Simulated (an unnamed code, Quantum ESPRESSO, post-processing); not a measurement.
# Screening and band shifts of Ti2CS2 MXene, 1 layer, part 2 of 2

How does Ti2CS2 MXene, 1 layer respond to a gate-like field without added charge?

Quantum ESPRESSO 7.5; plane-wave DFT, RPBE, GBRV ultrasoft pseudopotentials made under PBE; geometry and cross-check by the unnamed code with PAW datasets.

So far. Step 13 (Bands along a path: field -0.2 V/Å): Upper empty bands that drop with the field can be states of the vacuum, held by the sawtooth; they depend on the cell's width. Step 14 (Density by pp.x): The density integrates to 40.000 electrons, as the 40 of the input ask.

## (16) Charge moved by a field of 0.2 V/Å (continued)

Running integral, electrons below z against z:

```csv
z (Å),"running integral, electrons below z (e/Å²)"
3,3.4e-8
4,2.9e-7
5,2.7e-6
6,2.5e-5
7,1.9e-4
8,8.2e-4
9,0.00109
10,0.00106
11,0.00108
12,0.00107
13,0.00109
14,0.00105
15,6.6e-4
16,1.2e-4
17,1.3e-5
18,1.2e-6
19,1.1e-7
```

## (17) Polarisability from the dipole between 0 and 0.1 V/A

Read from the output:

* change of slope in the vacuum: 0.10000 eV/Å
* polarisability a cell: 5.279 Å³
* sheet polarisability 4πα/A: 7.493 Å

Table of change of the potential energy, second field less first by z:

```csv
z (Å),"change of the potential energy, second field less first (eV)"
0,-0.384
1,-0.670
2,-0.570
3,-0.470
4,-0.370
5,-0.270
6,-0.171
7,-0.0770
8,-0.0162
9,-0.00391
10,-0.00433
11,-7.8e-4
12,9.6e-4
13,0.00478
14,0.00491
15,0.0202
16,0.0865
17,0.181
18,0.281
19,0.381
20,0.481
21,0.581
22,0.681
```

## (18) Dipole against field

Table of dipole along the normal, dipole moment by applied field:

```csv
applied field (V/Å),"dipole along the normal, dipole moment (e·Å)"
-0.200,-0.0732
0.000,0
0.100,0.0367
0.200,0.0732
```

## (19) The same in the unnamed code: field 0.1 V/Å

As a check, the same structure is run in the unnamed code.

Level of this step: plane-wave DFT, PBE, unnamed-code PAW (unnamed code).

input.yaml

```yaml
crystal:
  lattice:
    - [3.1974441626, 0.0, 0.0]
    - [-1.5987220813, 2.769067872, 0.0]
    - [0.0, 0.0, 22.9084920166]
  atoms:
    - { symbol: S, position: [0.3333333333, 0.6666666667, 0.3795825399] }
    - { symbol: Ti, position: [0.6666666667, 0.3333333333, 0.4469245035] }
    - { symbol: C, position: [0.0, 0.0, 0.5000000107] }
    - { symbol: Ti, position: [0.3333333333, 0.6666666667, 0.5530755043] }
    - { symbol: S, position: [0.6666666667, 0.3333333333, 0.6204174417] }
kpoints:
  mp_grid: { grid: [12, 12, 1] }
hamiltonian:
  xc: pbe
scf:
  occupations: { method: fermi_dirac, width: 0.054 }
  convergence: { dr2_threshold: 1.0e-09 }
efield:
  axis: 3
  dipole_correction: true
  ramp_position: 0.97
  ramp_width: 0.04
  amplitude: 0.1
output:
  write_potential: true
  write_density: true
  volumetric_format: npy
```

On the command line:

```bash
dft run input.yaml --threads 4 --pin off --max-ram 8192MiB --backend cpu --events-out ev --progress --plain --runs-dir out
```

Wall time 3.6 s (4 threads of Arm Neoverse V2, shared host); peak memory 0.48 GiB.

Read from the output:

```
free energy             : -7059.6712 eV
energy at zero smearing : -7059.6675 eV
smearing term TS        : 0.007216 eV
Fermi energy            : -0.2340 eV
dipole along the normal : 0.03668 e·Å
```

At 0.1 V/Å the unnamed code's dipole is 0.0367 e Å against 0.0367 from pw.x, under another functional.

## (20) Cross-check with the unnamed code: field -0.1 V/Å

input.yaml is the input of step 19 with these lines changed:

```diff
@@ -23,3 +23,3 @@
   ramp_width: 0.04
-  amplitude: 0.1
+  amplitude: -0.1
 output:
```

Elapsed: 3.6 s, on 4 threads; peak memory 0.48 GiB; 14 s of CPU time.

Numbers from this step:

* Fermi energy: -0.2649 eV
* dipole along the normal: -0.03667 e·Å

## (21) Dipole against field, the unnamed code

Dipole along the normal, dipole moment against applied field:

```csv
applied field (V/Å),"dipole along the normal, dipole moment (e·Å)"
-0.1000,-0.0367
0.0000,2.2e-6
0.1000,0.0367
```

## (22) Ground state, with eopreg = 0.06

A sensitivity test on the input.

Level of this step: plane-wave DFT, RPBE, GBRV ultrasoft pseudopotentials made under PBE (Quantum ESPRESSO 7.5). input_dft overrides the functional of the files.

f1.w0.in

```
&control
  prefix = 'f1.w0'
  outdir = './out'
  pseudo_dir = './pseudo'
  calculation = 'scf'
  tprnfor = .true.
  tefield = .true.
  dipfield = .true.
/
&system
  ibrav = 0
  nat = 5
  ntyp = 3
  ecutwfc = 40
  ecutrho = 200
  input_dft = 'rpbe'
  occupations = 'smearing'
  smearing = 'fd'
  degauss = 0.004
  edir = 3
  emaxpos = 0.97
  eopreg = 0.06
  eamp = 0.00194469
/
&electrons
  conv_thr = 1e-09
  mixing_beta = 0.4
  electron_maxstep = 120
  mixing_mode = 'plain'
/
ATOMIC_SPECIES
  S   32.0600  s_pbe_v1.4.uspp.F.UPF
  Ti  47.8670  ti_pbe_v1.4.uspp.F.UPF
  C   12.0110  c_pbe_v1.2.uspp.F.UPF
CELL_PARAMETERS angstrom
  3.19744416260169 0.00000000000000 -0.00000000000000
  -1.59872208130084 2.76906787199532 -0.00000000000000
  -0.00000000000000 -0.00000000000000 22.90849201660000
ATOMIC_POSITIONS crystal
  S   0.333333333333 0.666666666667 0.379582539892
  Ti  0.666666666667 0.333333333333 0.446924503533
  C   -0.000000000000 -0.000000000000 0.500000010661
  Ti  0.333333333333 0.666666666667 0.553075504251
  S   0.666666666667 0.333333333333 0.620417441663
K_POINTS automatic
  12 12 1 0 0 0
```

On the command line:

```bash
OMP_NUM_THREADS=1 mpirun -n 4 pw.x -nk 4 -in f1.w0.in > f1.w0.out
```

Beside the run it was changed from:

```csv
quantity,this run,unchanged run,difference
dipole along the normal (e·Å),0.03666,0.03666,0
free energy (eV),-4064.312,-4064.312,0
SCF iterations,24,16,
```

The free energy moves by +0 meV an atom.

This run starts from superposed atoms, the unchanged one from a saved density, so their iteration counts don't compare.

The physical values in this table stay within 0.05 %.

## (23) By hand

α = Δp/E = (0.03666 − (0.00000)) e Å / 0.1 V/Å = 0.3666 e Å²/V; times e/(4πε₀) = 14.40 V Å this is 5.279 Å³. With A = 8.854 Å², 4πα/A = 7.493 Å.

## (24) Results

| Quantity | Value |
| --- | --- |
| polarisability along the normal, a cell | 5.28 Å³ |
| sheet polarisability 4πα/A | 7.49 Å |
| dipole without a field | 0 e·Å |
| gap along the path at 0 V/Å | none, the bands overlap |
| gap along the path at 0.2 V/Å | none, the bands overlap |
| gap along the path at -0.2 V/Å | none, the bands overlap |

What this shows: The sheet answers a field with a polarisability of 5.28 Å³ a cell, or 4πα/A = 7.49 Å (RPBE, GBRV ultrasoft (made under PBE)). In pw.x the dipole follows the field linearly over the range tried. A perfect conductor 7.49 Å thick would screen alike; the outer atoms lie 5.52 Å apart. At 0.1 V/Å the sheet takes 0.749 eV off the potential drop. Quantum ESPRESSO and the unnamed code give 5.279 and 5.281 Å³ for the polarisability (pw.x from 0 and 0.1 V/Å, the unnamed code from ±0.1 V/Å, under PBE), which agree. The ions stay at their zero-field places, so this is the electrons' response alone. Without a field the sheet has no gap.

[Logs are printed without paths, hosts, clocks, repeated set-up lines and the standing remarks that a program may print on its own settings, such as how far it seeks lower states.]

[Hosts, paths, dates, database ids (printed as entryN), source tags and the programs' standing remarks are cut or masked in the printed files.]

[Maps of the electrostatic potential energy from the unnamed code leave out the sawtooth potential of an applied field or a dipole correction, so their vacuum need not be flat; planar profiles and work functions include it.]
